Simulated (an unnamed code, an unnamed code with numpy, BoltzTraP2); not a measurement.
# Carriers in NaTlI2 (invented, CuAu-ordered zincblende type), part 2 of 3

Wanted: the gap, valleys, effective masses and constant-relaxation-time transport of NaTlI2 (invented, CuAu-ordered zincblende type).

unnamed code; DFT PBEsol, scalar-relativistic, plane waves, PAW.

So far, gap on the ground-state mesh (eV): step 2 (a first look on a coarse mesh) 1.33; step 3 (rough relaxation) 2.60; step 4 (relaxing the structure) 2.62; step 5 (tighter thresholds) 2.62. The relaxed cell has a = 5.215, c = 7.449 Å (conventional setting).

## Step 6: Band mesh and path

Transport needs the bands over the whole zone. They are solved at fixed density on 12×12×8 points, with empty bands.

File input.yaml:

```yaml
crystal:
  lattice:
    - [5.2152230948, 0.0, 0.0]
    - [0.0, 5.2152230948, 0.0]
    - [0.0, 0.0, 7.448812242]
  atoms:
    - { symbol: Na, position: [0.0, 0.0, 0.0] }
    - { symbol: Tl, position: [0.5, 0.5, 0.5] }
    - { symbol: I, position: [0.0, 0.5, 0.2192141479] }
    - { symbol: I, position: [0.5, 0.0, 0.7807858521] }
kpoints:
  mp_grid: { grid: [6, 6, 4] }
  band_path:
    path:
      - [[0.0, 0.0, 0.0], [0.0, 0.5, 0.0], [0.5, 0.5, 0.0], [0.0, 0.0, 0.0], [0.0, 0.0, 0.5], [0.0, 0.5, 0.5], [0.5, 0.5, 0.5], [0.0, 0.0, 0.5]]
      - [[0.0, 0.5, 0.0], [0.0, 0.5, 0.5]]
      - [[0.5, 0.5, 0.0], [0.5, 0.5, 0.5]]
    npoints: 8
hamiltonian:
  xc: pbesol
scf:
  occupations: { method: gaussian, width: 0.01 }
  n_extra_bands: 10
output:
  eigenvalues: true
  boltztrap: { nscf_kmesh: [12, 12, 8] }
checkpoint:
  read: start.run
  write: ck
  compress: false
  write_wavefunctions: false
  write_every: 100000
```

On the command line:

```bash
$ dft run input.yaml --threads 2 --pin off --max-ram 5120MiB --backend cpu --events-out ev --progress --plain --runs-dir out
```

Numbers of over 12 decimals in the logs are rounded to 6 here.

The log of the run:

```text
Warning: checkpoint.read: basis.xc_grid differs: saved 2, current 1 (points along each axis for each point of the dense box; where the key is left out runs that use forces, runs that use the stress, dielectric runs by a finite field, finite-displacement phonons, runs of phonons.displacement_patterns under a GGA or a meta-GGA, phonons by method: dfpt, dielectric runs by the response, runs on support functions, runs on [...]
[...]
Crystal: 4 atoms, lattice volume = 202.597 Å³
Basis set: ecut = 420 eV, 3969 PW (Γ)
Bands: 38, of which v1, the nominal top of the filled ones, is band 28 counted from 1 (27 counted from 0)
Symmetry: 8 space group operations
[...]
k-points: 30 of 144 (time reversal used)
[...]
SCF iter   3: F=-27639.336840 eV  HF=-27639.336840 eV  |F-HF|=1.41e-9  |Δ(HF+E_count)|=  6.15e-10  Δρ=3.68e-7  dr2=2.48e-10  ethr=1.10e-12  ⟨swp⟩=1.0  Hψ=3127  notcnv=0
SCF 1 converged in 3 iterations: F = -27639.336840 eV  dr2 = 2.48e-10
[...]
NSCF: frozen V_eff on 75 k-points
[...]
SCF converged after 3 iterations
Free energy (F): -27639.336840 eV
[...]
Internal energy: -27639.336840 eV  (E = F + TS)
E sigma→0 (E₀):  -27639.336840 eV
Fermi energy:    3.252715 eV
[...]
--- Band table (eV; the first three rows and the last of 30) ---
  k-point 0: bands = [... 24 lower, 0.7021, 0.8194, 0.8194, 0.8782, 4.9366, 5.6449, 6.0641, 6.0641, ... 6 higher]
  k-point 1: bands = [... 24 lower, 0.3741, 0.7356, 0.7356, 1.3120, 4.7436, 5.9638, 6.1351, 6.1351, ... 6 higher]
  k-point 2: bands = [... 24 lower, 0.5387, 0.5550, 0.5550, 1.5633, 4.5646, 6.2102, 6.2102, 6.5463, ... 6 higher]
  k-point 29: bands = [... 24 lower, 0.2205, 0.2205, 0.3134, 1.9408, 5.5286, 5.5286, 6.9369, 7.3949, ... 6 higher]
```

It took 35 s on 2 threads of Intel Xeon Platinum 8375C at 2.90GHz (Ice Lake), shared host; peak memory 0.79 GiB.

Electronic bands along the path, in eV, zero at the Fermi level of the run; v1 is the highest filled band, c1 the lowest empty one:

```tsv
point	v4	v3	v2	v1	c1	c2	c3	c4
Γ	-2.55	-2.43	-2.43	-2.38	1.68	2.39	2.81	2.81
halfway	-2.85	-2.71	-2.48	-1.76	1.98	2.30	2.87	3.37
X	-3.05	-2.65	-2.62	-1.54	2.14	2.47	2.92	3.65
halfway	-3.01	-2.91	-2.77	-1.58	1.86	2.04	3.22	4.21
M	-2.97	-2.97	-2.81	-1.80	1.58	1.58	3.84	4.01
halfway	-3.05	-2.74	-2.69	-1.60	1.87	2.38	2.87	4.08
Γ	-2.55	-2.43	-2.43	-2.38	1.68	2.39	2.81	2.81
halfway	-2.88	-2.52	-2.52	-1.94	1.49	2.71	2.88	2.88
Z	-2.71	-2.70	-2.70	-1.69	1.31	2.96	2.96	3.29
halfway	-2.73	-2.67	-2.67	-1.81	1.90	2.44	2.83	3.67
R	-2.64	-2.63	-2.62	-2.13	1.90	2.70	2.86	3.80
halfway	-2.93	-2.81	-2.70	-1.57	2.15	2.35	3.42	3.94
A	-3.03	-3.03	-2.94	-1.31	2.28	2.28	3.68	4.14
halfway	-3.02	-2.72	-2.58	-1.62	2.21	2.52	2.68	4.18
Z	-2.71	-2.70	-2.70	-1.69	1.31	2.96	2.96	3.29
jump to X	-3.05	-2.65	-2.62	-1.54	2.14	2.47	2.92	3.65
halfway	-2.79	-2.64	-2.62	-1.78	2.02	2.66	2.80	3.69
R	-2.64	-2.63	-2.62	-2.13	1.90	2.70	2.86	3.80
jump to M	-2.97	-2.97	-2.81	-1.80	1.58	1.58	3.84	4.01
halfway	-3.00	-3.00	-2.87	-1.54	1.87	1.87	3.85	4.09
A	-3.03	-3.03	-2.94	-1.31	2.28	2.28	3.68	4.14
```

The path shows an indirect gap of 2.62 eV (valence top at A, conduction bottom at Z). The least direct gap is 3.00 eV.

## Step 7: Locating the extrema

An extremum need not lie on a mesh point. Small steps around each candidate give slope and curvature, and a Newton step moves towards the true extremum.

input.yaml, the sections that differ from step 6:

```yaml
kpoints:
  mp_grid: { grid: [6, 6, 4] }
output:
  eigenvalues: true
  eigenstates:
    kpoints:
      - [0.083333333, -0.5, 0.0]
      - [0.125, -0.5, 0.0]
      - [0.083333333, -0.458333333, 0.0]
      - [0.083333333, -0.5, 0.059511774]
      - [0.112796116, -0.470537217, 0.0]
      - [0.112796116, -0.529462783, 0.0]
      - [0.112796116, -0.5, 0.042081179]
      - [0.112796116, -0.5, -0.042081179]
      - [0.083333333, -0.470537217, 0.042081179]
      - [0.083333333, -0.470537217, -0.042081179]
      - [0.041666667, -0.5, 0.0]
      - [0.083333333, -0.541666667, 0.0]
      - [0.083333333, -0.5, -0.059511774]
      - [0.053870551, -0.529462783, 0.0]
      - [0.053870551, -0.470537217, 0.0]
      - [0.053870551, -0.5, -0.042081179]
      - [0.053870551, -0.5, 0.042081179]
      - [0.083333333, -0.529462783, -0.042081179]
      - [0.083333333, -0.529462783, 0.042081179]
# crystal, hamiltonian, scf, checkpoint: as in step 6
```

The log of the run:

```text
[...]
Crystal: 4 atoms, lattice volume = 202.597 Å³
Basis set: ecut = 420 eV, 3969 PW (Γ)
Bands: 38, of which v1, the nominal top of the filled ones, is band 28 counted from 1 (27 counted from 0)
Symmetry: 8 space group operations
[...]
k-points: 30 of 144 (time reversal used)
[...]
SCF iter   3: F=-27639.336840 eV  HF=-27639.336840 eV  |F-HF|=1.41e-9  |Δ(HF+E_count)|=  6.15e-10  Δρ=3.68e-7  dr2=2.48e-10  ethr=1.10e-12  ⟨swp⟩=1.0  Hψ=3127  notcnv=0
SCF 1 converged in 3 iterations: F = -27639.336840 eV  dr2 = 2.48e-10
[...]
SCF converged after 3 iterations
Free energy (F): -27639.336840 eV
[...]
Internal energy: -27639.336840 eV  (E = F + TS)
E sigma→0 (E₀):  -27639.336840 eV
Fermi energy:    3.252715 eV
[...]
--- Band table (eV; the first three rows and the last of 30) ---
  k-point 0: bands = [... 24 lower, 0.7021, 0.8194, 0.8194, 0.8782, 4.9366, 5.6449, 6.0641, 6.0641, ... 6 higher]
  k-point 1: bands = [... 24 lower, 0.3741, 0.7356, 0.7356, 1.3120, 4.7436, 5.9638, 6.1351, 6.1351, ... 6 higher]
  k-point 2: bands = [... 24 lower, 0.5387, 0.5550, 0.5550, 1.5633, 4.5646, 6.2102, 6.2102, 6.5463, ... 6 higher]
  k-point 29: bands = [... 24 lower, 0.2205, 0.2205, 0.3134, 1.9408, 5.5286, 5.5286, 6.9369, 7.3949, ... 6 higher]
```

Elapsed: 9.1 s, on 2 threads; peak memory 0.54 GiB; 18 s of CPU time.

## Step 8: Search between mesh points

input.yaml, the sections that differ from step 7:

```yaml
output:
  eigenvalues: true
  eigenstates:
    kpoints:
      - [0.145833333, -0.5, 0.0]
      - [0.159722222, -0.5, 0.0]
      - [0.145833333, -0.486111111, 0.0]
      - [0.145833333, -0.5, 0.019837258]
      - [0.155654261, -0.490179072, 0.0]
      - [0.155654261, -0.509820928, 0.0]
      - [0.155654261, -0.5, 0.01402706]
      - [0.155654261, -0.5, -0.01402706]
      - [0.145833333, -0.490179072, 0.01402706]
      - [0.145833333, -0.490179072, -0.01402706]
      - [0.131944444, -0.5, 0.0]
      - [0.145833333, -0.513888889, 0.0]
      - [0.145833333, -0.5, -0.019837258]
      - [0.136012406, -0.509820928, 0.0]
      - [0.136012406, -0.490179072, 0.0]
      - [0.136012406, -0.5, -0.01402706]
      - [0.136012406, -0.5, 0.01402706]
      - [0.145833333, -0.509820928, -0.01402706]
      - [0.145833333, -0.509820928, 0.01402706]
# crystal, kpoints, hamiltonian, scf, checkpoint: as in step 7
```

The log of the run:

```text
[...]
Crystal: 4 atoms, lattice volume = 202.597 Å³
Basis set: ecut = 420 eV, 3969 PW (Γ)
Bands: 38, of which v1, the nominal top of the filled ones, is band 28 counted from 1 (27 counted from 0)
Symmetry: 8 space group operations
[...]
k-points: 30 of 144 (time reversal used)
[...]
--- Band table (eV; the first three rows and the last of 30) ---
  k-point 0: bands = [... 24 lower, 0.7021, 0.8194, 0.8194, 0.8782, 4.9366, 5.6449, 6.0641, 6.0641, ... 6 higher]
  k-point 1: bands = [... 24 lower, 0.3741, 0.7356, 0.7356, 1.3120, 4.7436, 5.9638, 6.1351, 6.1351, ... 6 higher]
  k-point 2: bands = [... 24 lower, 0.5387, 0.5550, 0.5550, 1.5633, 4.5646, 6.2102, 6.2102, 6.5463, ... 6 higher]
  k-point 29: bands = [... 24 lower, 0.2205, 0.2205, 0.3134, 1.9408, 5.5286, 5.5286, 6.9369, 7.3949, ... 6 higher]
[key lines of the parts left out:]
SCF converged after 3 iterations
Free energy (F): -27639.336840 eV
Fermi energy:    3.252715 eV
```

Run time: 9 s. Hardware: 2 threads; peak memory 0.52 GiB.

## Step 9: Effective masses

Central differences along 13 directions give the curvature at each extremum. Two step lengths are used, which the caption names.

input.yaml, the sections that differ from step 8:

```yaml
output:
  eigenvalues: true
  eigenstates:
    kpoints:
      - [0.0, 0.0, -0.5]
      - [0.006640228, 0.0, -0.5]
      - [0.0, 0.006640228, -0.5]
      - [0.0, 0.0, -0.490515878]
      - [0.00469535, 0.00469535, -0.5]
      - [0.00469535, -0.00469535, -0.5]
      - [0.00469535, 0.0, -0.493293713]
      - [0.00469535, 0.0, -0.506706287]
      [... 257 more points cut here ...]
# crystal, kpoints, hamiltonian, scf, checkpoint: as in step 8
```

The log of the run:

```text
[...]
Crystal: 4 atoms, lattice volume = 202.597 Å³
Basis set: ecut = 420 eV, 3969 PW (Γ)
Bands: 38, of which v1, the nominal top of the filled ones, is band 28 counted from 1 (27 counted from 0)
Symmetry: 8 space group operations
[...]
k-points: 30 of 144 (time reversal used)
[...]
SCF iter   3: F=-27639.336840 eV  HF=-27639.336840 eV  |F-HF|=1.41e-9  |Δ(HF+E_count)|=  6.15e-10  Δρ=3.68e-7  dr2=2.48e-10  ethr=1.10e-12  ⟨swp⟩=1.0  Hψ=3127  notcnv=0
SCF 1 converged in 3 iterations: F = -27639.336840 eV  dr2 = 2.48e-10
[...]
SCF converged after 3 iterations
Free energy (F): -27639.336840 eV
[...]
Internal energy: -27639.336840 eV  (E = F + TS)
E sigma→0 (E₀):  -27639.336840 eV
Fermi energy:    3.252715 eV
[...]
--- Band table (eV; the first three rows and the last of 30) ---
  k-point 0: bands = [... 24 lower, 0.7021, 0.8194, 0.8194, 0.8782, 4.9366, 5.6449, 6.0641, 6.0641, ... 6 higher]
  k-point 1: bands = [... 24 lower, 0.3741, 0.7356, 0.7356, 1.3120, 4.7436, 5.9638, 6.1351, 6.1351, ... 6 higher]
  k-point 2: bands = [... 24 lower, 0.5387, 0.5550, 0.5550, 1.5633, 4.5646, 6.2102, 6.2102, 6.5463, ... 6 higher]
  k-point 29: bands = [... 24 lower, 0.2205, 0.2205, 0.3134, 1.9408, 5.5286, 5.5286, 6.9369, 7.3949, ... 6 higher]
```

Wall time 51 s (2 threads); peak memory 1.1 GiB.

Numbers from this step:

- gap: 2.624 eV
- least direct gap at the extrema: 3.001 eV

Principal masses from central differences at 0.008 and 0.03 1/Å; none where several bands meet, where no mass tensor could be fitted or where the gap at the point is too small for a parabola. Band extrema:

```tsv
band	point	k1	k2	k3	valleys in the zone	degeneracy	E - E_VBM (eV)	direct gap there (eV)	m1 (m_e)	m2 (m_e)	m3 (m_e)	DOS mass of one valley (m_e)	conductivity mass (m_e)	non-parabolicity (1/eV)
conduction	Z	0	0	-0.5	1	1	2.624	3.001	0.439	0.439	0.765	0.528	0.512	-
conduction	M	-0.5	-0.5	0	1	2	2.892	3.383	-	-	-	-	-	-
conduction	R	0	-0.5	-0.5	2	1	3.211	4.031	0.87	1.14	1.32	1.09	1.08	-
valence	A	-0.5	-0.5	-0.5	1	1	0	3.588	0.635	1.39	1.39	1.07	0.995	-
valence	(0.12,-0.5,0)	0.125	-0.5	0	4	1	-0.2143	3.584	0.85	2.08	2.41	1.62	1.45	-
```

Cartesian directions of the cell. Directional masses, by row:

```tsv
band	point	branch from the edge	offset from the edge (eV)	m along 100 (m_e)	m along 010 (m_e)	m along 001 (m_e)	m along 110 (m_e)	m along 101 (m_e)	m along 011 (m_e)	m along 111 (m_e)
conduction	Z	1	0	0.439	0.439	0.767	0.439	0.558	0.558	0.512
conduction	M	1	0	1.03	1.03	0.537	1.64	0.708	0.708	0.975
conduction	M	2	0	0.713	0.713	0.537	0.567	0.613	0.613	0.556
conduction	R	1	0	0.869	1.32	1.14	1.05	0.988	1.22	1.08
valence	A	1	0	1.39	1.39	0.634	1.39	0.872	0.872	0.996
valence	(0.12,-0.5,0)	1	0	2.07	2.41	0.849	2.23	1.21	1.26	1.45
```

The refined gap is 2.624 eV, within a few meV of the value on the ground-state mesh. Spin–orbit coupling is left out, and with these heavy atoms it can move the edges and change the masses.

## Step 10: Boltzmann transport at constant relaxation time

Boltzmann transport with one relaxation time: doping only moves the chemical potential, and τ drops out of the Seebeck and Hall coefficients.

This step: DFT PBEsol, scalar-relativistic, plane waves, PAW (unnamed code with numpy post-processing).

Numbers from this step:

```yaml
hole_density_of_states_mass_at_300_k: 1.14 m_e, all valleys
electron_density_of_states_mass_at_300_k: 0.537 m_e, all valleys; rough where light
gap_used: 2.624 eV
```

Rigid bands, constant relaxation time; rows that the mesh does not resolve are left out; y agrees with x. Transport, by row, the first 40 of 48 rows:

```tsv
T (K)	doping (cm^-3, + holes)	mu - E_VBM (eV)	S x (uV/K)	S z (uV/K)	sigma/tau x (1/(Ω m s))	sigma/tau z (1/(Ω m s))	kappa_e/tau x (W/(m K s))	kappa_e/tau z (W/(m K s))	S² sigma/tau x (W/(m K² s))	S² sigma/tau z (W/(m K² s))	R_H, B along z (cm³/C)	Lorenz number (1e-8 V²/K²)	conductivity mass (m_e)	minority/majority carriers	mean S with tau ~ 1/DOS (uV/K)
300	-1.00e21	3.021	-40.1	-52.1	4.09e19	2.42e19	2.87e14	1.72e14	6.58e10	6.57e10	-0.00673	2.34	0.797	5.50e-53	-10.2
300	-3.00e20	2.878	-53.8	-62.4	1.57e19	6.98e18	1.21e14	6.09e13	4.56e10	2.72e10	-0.0211	2.62	0.66	4.50e-50	9
300	-1.00e20	2.758	-78.7	-70.9	5.76e18	2.80e18	3.98e13	1.91e13	3.57e10	1.41e10	-0.0624	2.3	0.59	1.40e-47	-42
300	-3.00e19	2.678	-143	-136.6	1.81e18	9.41e17	1.13e13	5.61e12	3.71e10	1.76e10	-0.208	2.06	0.555	1.10e-45	-100.1
300	-1.00e19	2.633	-222.7	-217.1	6.16e17	3.26e17	3.62e12	1.81e12	3.06e10	1.54e10	-0.625	1.93	0.542	1.80e-44	-175
300	-3.00e18	2.596	-320.6	-315.4	1.86e17	9.93e16	1.06e12	5.35e11	1.92e10	9.88e9	-2.08	1.88	0.537	2.50e-43	-270.3
300	-1.00e18	2.566	-413.5	-408.5	6.23e16	3.32e16	3.52e11	1.77e11	1.06e10	5.55e9	-6.25	1.86	0.536	2.40e-42	-362.4
300	-1.00e17	2.505	-611.2	-606.2	6.23e15	3.33e15	3.51e10	1.77e10	2.33e9	1.22e9	-62.5	1.85	0.535	2.50e-40	-559.6
300	1.00e17	0.1478	708.9	700.9	1.84e15	3.74e15	1.06e10	1.95e10	9.24e8	1.84e9	61.7	1.83	1.14	2.50e-40	649.4
300	1.00e18	0.088	510.8	502.7	1.84e16	3.74e16	1.06e11	1.95e11	4.79e9	9.45e9	6.17	1.83	1.14	2.50e-42	451.4
300	3.00e18	0.059	416.8	408.6	5.50e16	1.12e17	3.19e11	5.85e11	9.56e9	1.87e10	2.06	1.84	1.14	2.70e-43	357.5
300	1.00e19	0.026	315.2	306.8	1.83e17	3.70e17	1.07e12	1.96e12	1.81e10	3.49e10	0.616	1.86	1.15	2.20e-44	256.4
300	3.00e19	-0.0079	226.4	217.5	5.41e17	1.09e18	3.27e12	5.92e12	2.77e10	5.14e10	0.205	1.92	1.17	2.00e-45	168.8
300	1.00e20	-0.0563	141.5	130.7	1.73e18	3.36e18	1.14e13	1.99e13	3.46e10	5.74e10	0.0607	2.08	1.24	9.30e-47	84.5
300	3.00e20	-0.1224	90.8	74.8	4.65e18	8.27e18	3.57e13	5.67e13	3.83e10	4.62e10	0.0192	2.43	1.44	2.40e-48	23
300	1.00e21	-0.2097	85.2	60.9	1.20e19	1.74e19	9.66e13	1.28e14	8.73e10	6.47e10	0.00423	2.58	2.04	2.50e-50	-34.4
600	-1.00e21	3.004	-71.2	-95.1	3.84e19	2.34e19	4.85e14	3.15e14	1.95e11	2.11e11	-0.00696	2.14	0.844	6.60e-27	-3.2
600	-3.00e20	2.851	-108.1	-127.4	1.47e19	7.22e18	2.15e14	1.26e14	1.72e11	1.17e11	-0.0218	2.53	0.692	4.30e-25	-18
600	-1.00e20	2.733	-153.8	-155.4	5.47e18	2.64e18	7.73e13	4.35e13	1.29e11	6.39e10	-0.0636	2.43	0.622	1.20e-23	-81.6
600	-3.00e19	2.639	-234.4	-230.5	1.71e18	8.53e17	2.26e13	1.23e13	9.41e10	4.53e10	-0.211	2.24	0.593	2.60e-22	-166.8
600	-1.00e19	2.572	-321.7	-316.8	5.79e17	2.92e17	7.42e12	4.00e12	5.99e10	2.93e10	-0.631	2.17	0.583	2.80e-21	-254.5
600	-3.00e18	2.506	-422.8	-417.6	1.75e17	8.83e16	2.21e12	1.19e12	3.12e10	1.54e10	-2.1	2.14	0.58	3.40e-20	-355.6
600	-1.00e18	2.448	-516.7	-511.4	5.83e16	2.95e16	7.36e11	3.95e11	1.56e10	7.72e9	-6.31	2.13	0.579	3.10e-19	-449.5
600	-1.00e17	2.328	-714.7	-709.4	5.83e15	2.96e15	7.35e10	3.94e10	2.98e9	1.49e9	-63.1	2.13	0.578	3.10e-17	-647.6
600	1.00e17	0.3633	840.4	812.4	1.50e15	2.67e15	2.08e10	2.84e10	1.06e9	1.76e9	57.9	2.06	1.49	3.10e-17	742.3
600	1.00e18	0.2441	642.1	614.1	1.50e16	2.67e16	2.08e11	2.84e11	6.17e9	1.01e10	5.79	2.06	1.49	3.10e-19	543.9
600	3.00e18	0.1871	547.7	519.7	4.49e16	7.99e16	6.22e11	8.52e11	1.35e10	2.16e10	1.93	2.06	1.5	3.40e-20	449.5
600	1.00e19	0.124	445.1	416.9	1.49e17	2.65e17	2.07e12	2.83e12	2.95e10	4.60e10	0.577	2.07	1.5	3.10e-21	346.5
600	3.00e19	0.0648	353.7	324.9	4.42e17	7.79e17	6.18e12	8.42e12	5.53e10	8.22e10	0.191	2.08	1.52	3.20e-22	253.9
600	1.00e20	-0.005	260.6	230.3	1.42e18	2.44e18	2.01e13	2.71e13	9.66e10	1.29e11	0.0557	2.12	1.6	2.50e-23	156.8
600	3.00e20	-0.0788	191.3	158	3.92e18	6.26e18	5.51e13	7.29e13	1.43e11	1.56e11	0.0169	2.16	1.8	2.00e-24	77.5
600	1.00e21	-0.1745	137.2	103.2	1.09e19	1.47e19	1.32e14	1.68e14	2.05e11	1.57e11	0.00336	1.97	2.32	9.50e-26	14.9
900	-1.00e21	2.974	-95.8	-125.5	3.43e19	2.17e19	5.57e14	3.79e14	3.14e11	3.42e11	-0.00753	1.84	0.937	6.50e-18	-6.7
900	-3.00e20	2.81	-153.3	-180.7	1.32e19	7.04e18	2.49e14	1.61e14	3.10e11	2.30e11	-0.0232	2.19	0.76	1.80e-16	-51.2
900	-1.00e20	2.685	-217.5	-235.6	4.88e18	2.50e18	9.57e13	6.18e13	2.31e11	1.39e11	-0.0671	2.29	0.689	2.70e-15	-123.1
900	-3.00e19	2.572	-306.7	-319.5	1.53e18	7.80e17	2.99e13	1.91e13	1.44e11	7.96e10	-0.221	2.28	0.66	3.80e-14	-216.4
900	-1.00e19	2.481	-396.7	-407.9	5.17e17	2.64e17	1.00e13	6.41e12	8.14e10	4.39e10	-0.661	2.27	0.651	3.70e-13	-307.6
900	-3.00e18	2.385	-498.8	-509.4	1.56e17	7.95e16	3.02e12	1.93e12	3.88e10	2.06e10	-2.2	2.26	0.648	4.30e-12	-410.1
900	-1.00e18	2.299	-592.9	-603.4	5.21e16	2.66e16	1.01e12	6.42e11	1.83e10	9.67e9	-6.59	2.26	0.647	3.90e-11	-504.4
900	-1.00e17	2.12	-791.1	-801.5	5.21e15	2.66e15	1.01e11	6.42e10	3.26e9	1.71e9	-65.9	2.26	0.647	3.90e-9	-702.6
```

Mean of the diagonal. Seebeck coefficient against p-type doping:

```tsv
p-type doping (cm^-3)	300 K (μV/K)	600 K (μV/K)	900 K (μV/K)
1.0e17	706	831	912
1.0e18	508	633	714
3.0e18	414	538	619
1.0e19	312	436	516
3.0e19	223	344	423
1.0e20	138	250	323
3.0e20	85.5	180	239
1.0e21	77.1	126	157
```

The density of states has structure finer than the step of the table below, so its rows give means over 0.1 eV, whole bins alone (the curve runs from -1.5 to 4.12 eV). Peaks (eV: height): -1.46: 16.3, -0.28: 9.73, 3.34: 11.3, 3.80: 4.93, 4.06: 6.51.

Density of states against energy, zero at the valence-band maximum; means over each step:

```tsv
energy (eV)	density of states (states/eV/cell)
-1.4	15.1
-1.3	12.5
-1.2	4.44
-1.1	0.314
-1.0	0.0214
-0.9	0.0591
-0.8	0.218
-0.7	0.616
-0.6	1.29
-0.5	3.11
-0.4	4.96
-0.3	6.70
-0.2	2.27
-0.1	0.628
0.0	0.127
0.1	0
0.2	0
0.3	0
0.4	0
0.5	0
0.6	0
0.7	0
0.8	0
0.9	0
1.0	0
1.1	0
1.2	0
1.3	0
1.4	0
1.5	0
1.6	0
1.7	0
1.8	0
1.9	0
2.0	0
2.1	0
2.2	0
2.3	0
2.4	0
2.5	0
2.6	0.0164
2.7	0.157
2.8	0.282
2.9	0.608
3.0	1.37
3.1	1.99
3.2	3.12
3.3	7.66
3.4	5.72
3.5	3.13
3.6	3.32
3.7	4.08
3.8	4.51
3.9	2.91
4.0	3.86
```

Settings: bands on 12×12×8 points, 925 star functions (5 a point), sums on 70×70×50; no shift of the gap.

The thermal density-of-states mass of electrons, 0.54 mₑ, agrees with 0.53 mₑ from the curvature and the valley count.

(Part 2 of 3 ends here.)

[Launcher and loader lines and one remark on files are left out of these logs.]

[Logs are printed without paths, hosts, clocks, repeated set-up lines and the standing remarks that a program may print on its own settings, such as how far it seeks lower states.]

[Hosts, paths, dates, database ids (printed as entryN), source tags and the programs' standing remarks are cut or masked in the printed files.]
